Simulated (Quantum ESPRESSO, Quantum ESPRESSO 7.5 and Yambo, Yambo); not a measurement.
# Quasiparticle gap of Ti2CO2 (MXene monolayer) in Yambo

Aim: the G0W0 gap of Ti2CO2 (MXene monolayer) on PBE, step by step.

Calculated with Quantum ESPRESSO 7.5 and Yambo 5.3.0; PBE and many-body steps on it, plane waves.

**1. Starting point**

The cell holds 5 atoms: 1 C, 2 Ti and 2 O. Its edges and angles: a = 3.029 Å, b = 3.029 Å, c = 18.000 Å, α = 90.0°, β = 90.0°, γ = 120.0°. Vacuum lies along c.

The structure was relaxed with PBE. The runs that relaxed it are not among those shown.

**2. Ground state**

This step: Quantum ESPRESSO 7.5; DFT, PBE, plane waves, norm-conserving pseudopotentials.

The ground-state density comes first.

Input file pw.in:

```
&control
  calculation = 'scf'
  prefix = 'x'
  outdir = 'o'
  pseudo_dir = 'pseudo'
/
&system
  ibrav = 0
  nat = 5
  ntyp = 3
  ecutwfc = 76.0
  nbnd = 26
  force_symmorphic = .true.
/
&electrons
  conv_thr = 1e-10
  electron_maxstep = 80
  mixing_beta = 0.5
/
ATOMIC_SPECIES
  C 12.011 C.upf
  Ti 47.867 Ti.upf
  O 15.999 O.upf
CELL_PARAMETERS angstrom
  3.0291318401 -0.0000000000 0.0000000000
  -1.5145659200 2.6233051249 0.0000000000
  0.0000000000 0.0000000000 18.0000000000
ATOMIC_POSITIONS crystal
  C 0.0000000000 0.0000000000 0.5000000000
  Ti 0.3333333333 0.6666666667 0.5725987559
  Ti 0.6666666667 0.3333333333 0.4274012441
  O 0.6666666667 0.3333333333 0.6228029993
  O 0.3333333333 0.6666666667 0.3771970007
K_POINTS automatic
  12 12 1 0 0 0
```

Launch:

```bash
> OMP_NUM_THREADS=1 mpirun -n 4 pw.x -nk 4 -in pw.in > pw.out
```

The log of the run:

```text
Program PWSCF v.7.5 starts

     This program is part of the open-source Quantum ESPRESSO suite
     for quantum simulation of materials; please cite
         "P. Giannozzi et al., J. Phys.:Condens. Matter 21 395502 (2009);
         "P. Giannozzi et al., J. Phys.:Condens. Matter 29 465901 (2017);
         "P. Giannozzi et al., J. Chem. Phys. 152 154105 (2020);
     in publications or presentations arising from this work. More details at
     Message from routine setup:
     using ibrav=0 with symmetry is DISCOURAGED, use correct ibrav instead

     G-vector sticks info

     bravais-lattice index     =            0
     lattice parameter (alat)  =       5.7242  a.u.
     unit-cell volume          =     965.2417 (a.u.)^3
     number of atoms/cell      =            5
     number of atomic types    =            3
     number of electrons       =        40.00
     number of Kohn-Sham states=           26
     kinetic-energy cutoff     =      76.0000  Ry
     charge density cutoff     =     304.0000  Ry
     scf convergence threshold =      1.0E-10
     mixing beta               =       0.5000
     number of iterations used =            8  plain     mixing
     Exchange-correlation= PBE
                           (   1   4   3   4   0   0   0)

     celldm(1)=   5.724230  celldm(2)=   0.000000  celldm(3)=   0.000000
     celldm(4)=   0.000000  celldm(5)=   0.000000  celldm(6)=   0.000000

     crystal axes: (cart. coord. in units of alat)
               a(1) = (   1.000000  -0.000000   0.000000 )
               a(2) = (  -0.500000   0.866025   0.000000 )
               a(3) = (   0.000000   0.000000   5.942297 )

     reciprocal axes: (cart. coord. in units 2 pi/alat)
               b(1) = (  1.000000  0.577350 -0.000000 )
               b(2) = (  0.000000  1.154701 -0.000000 )
               b(3) = ( -0.000000 -0.000000  0.168285 )
     Pseudo is Norm-conserving + core correction, Zval =  4.0
     Generated using ONCVPSP code by D. R. Hamann
     Using radial grid of 1248 points,  4 beta functions with:
     Pseudo is Norm-conserving + core correction, Zval = 12.0
     Generated using ONCVPSP code by D. R. Hamann
     Using radial grid of 1586 points,  6 beta functions with:
     Pseudo is Norm-conserving + core correction, Zval =  6.0
     Generated using ONCVPSP code by D. R. Hamann
     Using radial grid of  936 points,  5 beta functions with:
     C                 4.00    12.01100     C ( 1.00)
     Ti               12.00    47.86700     Ti( 1.00)
     O                 6.00    15.99900     O ( 1.00)

     12 Sym. Ops., with inversion, found

   Cartesian axes

     site n.     atom                  positions (alat units)
         1        C      tau(   1) = (   0.0000000   0.0000000   2.9711483  )
         2        Ti     tau(   2) = (  -0.0000000   0.5773503   3.4025517  )
         3        Ti     tau(   3) = (   0.5000000   0.2886751   2.5397450  )
         4        O      tau(   4) = (   0.5000000   0.2886751   3.7008802  )
         5        O      tau(   5) = (  -0.0000000   0.5773503   2.2414165  )

     number of k points=    19
                       cart. coord. in units 2pi/alat
        k(    1) = (   0.0000000   0.0000000   0.0000000), wk =   0.0138889
        k(    2) = (   0.0000000   0.0962250   0.0000000), wk =   0.0833333
        k(    3) = (   0.0000000   0.1924501   0.0000000), wk =   0.0833333
        k(    4) = (   0.0000000   0.2886751   0.0000000), wk =   0.0833333
        k(    5) = (   0.0000000   0.3849002   0.0000000), wk =   0.0833333
        k(    6) = (   0.0000000   0.4811252   0.0000000), wk =   0.0833333
        k(    7) = (   0.0000000  -0.5773503   0.0000000), wk =   0.0416667
        k(    8) = (   0.0833333   0.1443376   0.0000000), wk =   0.0833333
        k(    9) = (   0.0833333   0.2405626   0.0000000), wk =   0.1666667
        k(   10) = (   0.0833333   0.3367877   0.0000000), wk =   0.1666667
     [... 7 further rows ...]
        k(   18) = (   0.2500000   0.5292377   0.0000000), wk =   0.1666667
        k(   19) = (   0.3333333   0.5773503   0.0000000), wk =   0.0277778

     Dense  grid:    86337 G-vectors     FFT dimensions: (  32,  32, 192)

     Initial potential from superposition of free atoms

     starting charge      39.9968, renormalised to      40.0000
     Starting wfcs are   32 randomized atomic wfcs

     per-process dynamical memory:    76.8 Mb

     Self-consistent Calculation

     iteration #  1     ecut=    76.00 Ry     beta= 0.50

     total energy              =    -315.10534246 Ry
     estimated scf accuracy    <       2.28581672 Ry

     iteration #  2     ecut=    76.00 Ry     beta= 0.50

     total energy              =    -315.01212972 Ry
     estimated scf accuracy    <       5.51783015 Ry

     iteration #  3     ecut=    76.00 Ry     beta= 0.50

     total energy              =    -315.99790186 Ry
     estimated scf accuracy    <       0.26768342 Ry

     iteration #  4     ecut=    76.00 Ry     beta= 0.50

     total energy              =    -316.05259564 Ry
     estimated scf accuracy    <       0.14898045 Ry

     iteration #  5     ecut=    76.00 Ry     beta= 0.50

     total energy              =    -316.03304728 Ry
     estimated scf accuracy    <       0.05432014 Ry

     iteration #  6     ecut=    76.00 Ry     beta= 0.50

     total energy              =    -316.05661722 Ry
     estimated scf accuracy    <       0.03790254 Ry

     iteration #  7     ecut=    76.00 Ry     beta= 0.50

     total energy              =    -316.05279971 Ry
     estimated scf accuracy    <       0.02218496 Ry

     iteration #  8     ecut=    76.00 Ry     beta= 0.50

     total energy              =    -316.05329062 Ry
     estimated scf accuracy    <       0.00490186 Ry

     iteration #  9     ecut=    76.00 Ry     beta= 0.50

     total energy              =    -316.05397681 Ry
     estimated scf accuracy    <       0.00029648 Ry

     iteration # 10     ecut=    76.00 Ry     beta= 0.50

     total energy              =    -316.05412849 Ry
     estimated scf accuracy    <       0.00004555 Ry

[...]
total energy              =    -316.05412989 Ry
[...]
iteration # 16     ecut=    76.00 Ry     beta= 0.50

     total energy              =    -316.05412990 Ry
     estimated scf accuracy    <          5.2E-09 Ry

     iteration # 17     ecut=    76.00 Ry     beta= 0.50

     total energy              =    -316.05412990 Ry
     estimated scf accuracy    <          3.3E-10 Ry

     iteration # 18     ecut=    76.00 Ry     beta= 0.50

     total energy              =    -316.05412990 Ry
     estimated scf accuracy    <          5.0E-10 Ry

     iteration # 19     ecut=    76.00 Ry     beta= 0.50

     total energy              =    -316.05412990 Ry
     estimated scf accuracy    <          1.2E-10 Ry

     iteration # 20     ecut=    76.00 Ry     beta= 0.50

     End of self-consistent calculation

          k = 0.0000 0.0000 0.0000 ( 10733 PWs)   bands (ev):

   -56.9179 -56.8922 -33.2851 -33.0936 -32.9775 -32.9775 -32.9619 -32.9619
   -18.0579 -17.9765 -10.2613  -5.0778  -4.2624  -4.2624  -3.9146  -3.9146
    -3.6885  -0.3365   0.7887   0.7887   1.4387   1.4387   2.2502   2.2502
     2.3199   3.6850

          k = 0.0000 0.0962 0.0000 ( 10711 PWs)   bands (ev):

   -56.9136 -56.8887 -33.2756 -33.0985 -33.0034 -32.9943 -32.9856 -32.9671
   -18.0157 -17.9430 -10.2261  -5.0020  -4.3520  -4.2071  -4.0604  -3.8801
    -3.5187  -0.2227   0.0476   0.3226   1.6337   1.8937   2.1580   2.2867
     2.6687   3.6281

          k = 0.0000 0.1925 0.0000 ( 10750 PWs)   bands (ev):

   -56.9017 -56.8790 -33.2491 -33.1422 -33.0864 -33.0388 -33.0067 -32.9820
   -17.9063 -17.8550 -10.1077  -4.8615  -4.4356  -4.2842  -4.0627  -3.7935
    -3.2198  -1.1071  -0.2421  -0.1992   1.4890   2.1346   2.4226   2.7087
     3.0450   3.5285

          k = 0.0000 0.2887 0.0000 ( 10780 PWs)   bands (ev):

     [... further k-points ...]

     highest occupied, lowest unoccupied level (ev):     0.7887    1.1335

!    total energy              =    -316.05412990 Ry
     estimated scf accuracy    <          4.4E-12 Ry

     The total energy is the sum of the following terms:
     one-electron contribution =   -1972.69221821 Ry
     hartree contribution      =     989.13334867 Ry
     xc contribution           =     -55.86540098 Ry
     ewald contribution        =     723.37014062 Ry

     convergence has been achieved in  20 iterations

     XML data file, charge density, pseudopotentials, collected wavefunctions

=------------------------------------------------------------------------------=
   JOB DONE.
=------------------------------------------------------------------------------=
```

Elapsed: 41 s, on 4 MPI ranks of Arm Neoverse V1, shared host; peak memory 0.53 GiB.

Numbers from this step:

| Item | Value |
| --- | --- |
| total energy | -4300.1355 eV |
| gap | 0.3448 eV |
| k of the valence top | 0, 0, 0 |
| k of the conduction bottom | 0, -0.5, 0 |
| least direct gap | 0.6500 eV |

The gap is indirect, with the least direct gap 0.31 eV higher.

**3. Empty states on the mesh, 9×9×1 mesh, 60 bands**

The sums over transitions need many empty states on a uniform mesh; this step solves for them.

Edit pw.in of step 2 so:

```diff
@@ -1,3 +1,3 @@
 &control
-  calculation = 'scf'
+  calculation = 'nscf'
   prefix = 'x'
@@ -11,3 +11,3 @@
   ecutwfc = 76.0
-  nbnd = 26
+  nbnd = 60
   force_symmorphic = .true.
@@ -15,5 +15,6 @@
 &electrons
-  conv_thr = 1e-10
+  conv_thr = 1e-9
   electron_maxstep = 80
-  mixing_beta = 0.5
+  diago_full_acc = .true.
+  diago_thr_init = 5e-6
 /
@@ -34,2 +35,2 @@
 K_POINTS automatic
-  12 12 1 0 0 0
+  9 9 1 0 0 0
```

The log of the run:

```text
[banner, memory and clock lines left out]
Program PWSCF v.7.5 starts

     Atomic positions and unit cell read from directory:
     o/x.save/

     Message from routine setup:
     using ibrav=0 with symmetry is DISCOURAGED, use correct ibrav instead

     G-vector sticks info

     bravais-lattice index     =            0
     lattice parameter (alat)  =       5.7242  a.u.
     unit-cell volume          =     965.2417 (a.u.)^3
     number of atoms/cell      =            5
     number of atomic types    =            3
     number of electrons       =        40.00
     number of Kohn-Sham states=           60
     kinetic-energy cutoff     =      76.0000  Ry
     charge density cutoff     =     304.0000  Ry
     Exchange-correlation= PBE
                           (   1   4   3   4   0   0   0)

     celldm(1)=   5.724230  celldm(2)=   0.000000  celldm(3)=   0.000000
     celldm(4)=   0.000000  celldm(5)=   0.000000  celldm(6)=   0.000000

     crystal axes: (cart. coord. in units of alat)
               a(1) = (   1.000000  -0.000000   0.000000 )
               a(2) = (  -0.500000   0.866025   0.000000 )
               a(3) = (   0.000000   0.000000   5.942297 )

     reciprocal axes: (cart. coord. in units 2 pi/alat)
               b(1) = (  1.000000  0.577350 -0.000000 )
               b(2) = (  0.000000  1.154701 -0.000000 )
               b(3) = ( -0.000000 -0.000000  0.168285 )
     Pseudo is Norm-conserving + core correction, Zval =  4.0
     Generated using ONCVPSP code by D. R. Hamann
     Using radial grid of 1248 points,  4 beta functions with:
     Pseudo is Norm-conserving + core correction, Zval = 12.0
     Generated using ONCVPSP code by D. R. Hamann
     Using radial grid of 1586 points,  6 beta functions with:
     Pseudo is Norm-conserving + core correction, Zval =  6.0
     Generated using ONCVPSP code by D. R. Hamann
     Using radial grid of  936 points,  5 beta functions with:
     C                 4.00    12.01100     C ( 1.00)
     Ti               12.00    47.86700     Ti( 1.00)
     O                 6.00    15.99900     O ( 1.00)

     12 Sym. Ops., with inversion, found

   Cartesian axes

     site n.     atom                  positions (alat units)
         1        C      tau(   1) = (   0.0000000   0.0000000   2.9711483  )
         2        Ti     tau(   2) = (  -0.0000000   0.5773503   3.4025517  )
         3        Ti     tau(   3) = (   0.5000000   0.2886751   2.5397450  )
         4        O      tau(   4) = (   0.5000000   0.2886751   3.7008802  )
         5        O      tau(   5) = (  -0.0000000   0.5773503   2.2414165  )

     number of k points=    12
                       cart. coord. in units 2pi/alat
        k(    1) = (   0.0000000   0.0000000   0.0000000), wk =   0.0246914
        k(    2) = (   0.0000000   0.1283001   0.0000000), wk =   0.1481481
        k(    3) = (   0.0000000   0.2566001   0.0000000), wk =   0.1481481
[...]
k(   11) = (   0.2222222   0.5132002   0.0000000), wk =   0.2962963
        k(   12) = (   0.3333333   0.5773503   0.0000000), wk =   0.0493827

     Dense  grid:    86337 G-vectors     FFT dimensions: (  32,  32, 192)

     The potential is recalculated from file :
     o/x.save/charge-density

     Starting wfcs are   32 randomized atomic wfcs +   28 random wfcs

     Band Structure Calculation

     End of band structure calculation

          k = 0.0000 0.0000 0.0000 ( 10733 PWs)   bands (ev):

   -56.9179 -56.8922 -33.2851 -33.0936 -32.9775 -32.9775 -32.9619 -32.9619
   -18.0579 -17.9765 -10.2613  -5.0778  -4.2624  -4.2624  -3.9146  -3.9146
    -3.6885  -0.3365   0.7887   0.7887   1.4387   1.4387   2.2502   2.2502
[...]
25.8583  26.4180  26.4180  26.5424

          k = 0.0000 0.1283 0.0000 ( 10709 PWs)   bands (ev):

[...]
25.1585  25.3913  25.5714  26.1820

          k = 0.0000 0.2566 0.0000 ( 10770 PWs)   bands (ev):

[...]
15.9997  16.3974  17.1020  18.0646  18.9373  19.0895  19.4598  19.9237
    20.0634  20.4809  21.0967  21.5152  21.6399  22.2762  22.7192  23.7953
    24.0870  24.0878  24.3055  24.6639

          k = 0.0000 0.3849 0.0000 ( 10776 PWs)   bands (ev):

     [... further k-points ...]

     highest occupied, lowest unoccupied level (ev):     0.7887    1.1487

     XML data file, pseudopotentials, collected wavefunctions
```

Elapsed: 14 s, on 4 MPI ranks; peak memory 0.53 GiB; 54 s of CPU time.

Numbers from this step:

```yaml
gap: 0.3600 eV
k_of_the_valence_top: 0, 0, 0
k_of_the_conduction_bottom: 0, 0.4444, 0
least_direct_gap: 0.6500 eV
k_points_computed: 12
lowest_point_of_the_top_converged_band_above_the_valence_top: 22.23 eV
```

On this mesh the gap is 0.360 eV.

**4. Conversion and set-up**

This step: Yambo 5.3.0; conversion and set-up on PBE, plane waves, norm-conserving pseudopotentials.

The states are converted to the many-body program's format and the q mesh is built.

Launch:

```bash
> (cd o/x.save; p2y > p2y.log; mv SAVE ../..); yambo > setup.log
```

The log of the run:

```text
 Yambo, version 5.3.0

 [02] CORE Variables Setup
 =========================

  [02.01] Unit cells
  ==================

  Cell kind             :  HCP
  Atoms in the cell     :  C  Ti  O
  number of C  atoms    :  1
  number of Ti atoms    :  2
  number of O  atoms    :  2

  List of atomic masses
  Mass of C     :  12.01100
  Mass of Ti    :  47.86700
  Mass of O     :  15.99900

  List of atomic coordinates    : [cc]
  C1       :   0.00000   0.00000  17.00754  order 1
  Ti1       : -0.22322E-09   3.3049       19.477      order 2
  Ti2       :   2.86211   1.65244  14.53808  order 3
  O1       :   2.86211   1.65244  21.18469  order 4
  O2       : -0.22322E-09   3.3049       12.830      order 5

  Alat factors          :   5.72423   4.95733  34.01507 [a.u.]
  Direct lattice volume :  965.2417 [a.u.]
  Direct lattice vectors:  A[ 1 ]  A[ 2 ]  A[ 3 ]
   A[ 1 ]:  1.000000 -0.000000  0.000000  [iru]
   5.724230 -0.000000  0.000000  [cc]
   A[ 2 ]: -0.500000  1.000000  0.000000  [iru]
  -2.862115  4.957328  0.000000  [cc]
   A[ 3 ]:  0.000000  0.000000  1.000000  [iru]
    0.00000   0.00000  34.01507  [cc]

  Recip. lattice volume :  0.256982 [a.u.]
  Recip. lattice vectors:  B[ 1 ]  B[ 2 ]  B[ 3 ]
   B[ 1 ]:  1.000000  0.500000  0.000000  [iku]
   1.097647  0.633727 -0.000000  [cc]
   B[ 2 ]:  0.000000  1.000000  0.000000  [iku]
   0.000000  1.267454 -0.000000  [cc]
   B[ 3 ]:  0.000000  0.000000  1.000000  [iku]
  -0.000000 -0.000000  0.184718  [cc]

  [02.02] Symmetries
  ==================

  Inversion symmetry    : yes
  Spatial inversion     : yes
  Inversion index       :   7
  K-space Time-reversal : no
  Magnetic symmetries   : no
  Group table correct   : yes
  Symmetries units      :  [cc]

   [S  1]:   1.0000       0.0000       0.0000      0.28703E-16   1.0000       0.0000       0.0000       0.0000       1.0000
   [S  2]:   1.0000       0.0000       0.0000     -0.38120E-10  -1.0000       0.0000       0.0000       0.0000      -1.0000
   [S  3]: -0.500000  0.866025  0.000000 -0.866025 -0.500000  0.000000  0.000000  0.000000  1.000000
[...]
[S 11]:  0.500000  0.866025  0.000000  0.866025 -0.500000  0.000000  0.000000  0.000000  1.000000
   [S 12]:  0.500000 -0.866025  0.000000 -0.866025 -0.500000  0.000000  0.000000  0.000000  1.000000

  [02.03] Reciprocal space
  ========================

  nG shells         :   4186
  nG charge         :   86337
  nG WFs            :  13551
  nC WFs            :  10842
  G-vecs. in first 80 shells:  [ Number ]
    1   3   5   7   9  11  13  19  31
    33   45   57   69   71   83   85   97  109
   111  123  125  137  143  155  157  169  181
[...]
717   741   753   765   789   801   825   837
  ...
  Shell energy in first 80 shells:  [ mHa ]
[...]
4641.79      4866.34      4918.91      4930.43      5170.66      5277.18      5292.85      5527.54      5622.54
[...]
WF components:  10709
  K [ 3]         [rlu]:  0.000000  0.222222  0.000000
         WF components:  10770
[...]
K [ 8]         [rlu]:  0.111111  0.333333  0.000000
[...]
K [ 9]         [rlu]:  0.111111  0.444444  0.000000
[...]
K [10]         [rlu]:  0.222222  0.222222  0.000000
[...]
K [11]         [rlu]:  0.222222  0.333333  0.000000
         WF components:  10830
  K [12]         [rlu]:  0.333333  0.333333  0.000000
         WF components:  10842

  [02.05] Energies & Occupations
  ==============================

  [X] === General ===
  [X] Electronic Temperature                        :  0.000000  0.000000 [eV K]
  [X] Bosonic    Temperature                        :  0.000000  0.000000 [eV K]
  [X] Finite Temperature mode                       : no
  [X] El. density                                   :  0.27965E+24 [cm-3]
  [X] Fermi Level                                   :  0.788699 [eV]

  [X] === Gaps and Widths ===
  [X] Conduction Band Min                           :  0.360008 [eV]
  [X] Valence Band Max                              :  0.000000 [eV]
  [X] Filled Bands                                  :  20
  [X] Empty Bands                                   :   21   60
  [X] Direct Gap                                    :  0.649982 [eV]
  [X] Direct Gap localized at k                     :  1
  [X] Indirect Gap                                  :  0.360008 [eV]
  [X] Indirect Gap between kpts                     :   1   5
  [X] Last valence band width                       :  2.814652 [eV]
  [X] 1st conduction band width                     :  0.789686 [eV]

  E @ K [ 1]:  [eV]
  -57.70660 -57.68091 -34.07382 -33.88232 -33.76621 -33.76621 -33.75057 -33.75057
[...]
occ @ K [ 1]
[...]
E @ K [ 2]:  [eV]
[...]
occ @ K [ 2]
[...]
E @ K [ 3]:  [eV]
[...]
occ @ K [ 3]
[...]
E @ K [ 8]:  [eV]
[...]
occ @ K [ 8]
[...]
E @ K [ 9]:  [eV]
[...]
occ @ K [ 9]
[...]
E @ K [10]:  [eV]
[...]
occ @ K [10]
[...]
E @ K [11]:  [eV]
[...]
occ @ K [11]
[...]
E @ K [12]:  [eV]
[...]
occ @ K [12]
[...]
0.000000  0.000000  0.000000  0.000000  0.000000  0.000000  0.000000  0.000000
   0.000000  0.000000  0.000000  0.000000  0.000000  0.000000  0.000000  0.000000

 [03] Transferred momenta grid and indexing
 ==========================================

 IBZ Q-points                                      :  12
 BZ  Q-points                                      :   81

 K/Q-points units:
 rlu = crystal or reduced units; cc = cartesian coordinates; iku = interal k-units

 Q [ 1]         [rlu]:  0.000000  0.000000  0.000000
 Q [ 2]         [rlu]:  0.36826E-17  0.11111       0.0000
 Q [ 3]         [rlu]:  0.73651E-17  0.22222       0.0000
[...]
Q [ 8]         [rlu]:  0.111111  0.333333  0.000000
 Q [ 9]         [rlu]:  0.111111  0.444444  0.000000
 Q [10]         [rlu]:  0.222222  0.222222  0.000000
 Q [11]         [rlu]:  0.222222  0.333333  0.000000
 Q [12]         [rlu]:  0.333333  0.333333  0.000000

  [03.01] X indexes
  =================

   [03.01.01] Sigma indexes
   ========================

 [06] Game Over & Game summary
```

(Part 1 of 2 ends here.)

[Paths, hosts, dates, memory and timing lines, banners, echoed tables and standing remarks are left out of the program output.]

[Logs are printed without paths, hosts, clocks, repeated set-up lines and the standing remarks that a program may print on its own settings, such as how far it seeks lower states.]

[Runs of the session that timed out or met a known fault of the program may be left out.]

[Hosts, paths, dates, database ids (printed as entryN), source tags and the programs' standing remarks are cut or masked in the printed files.]
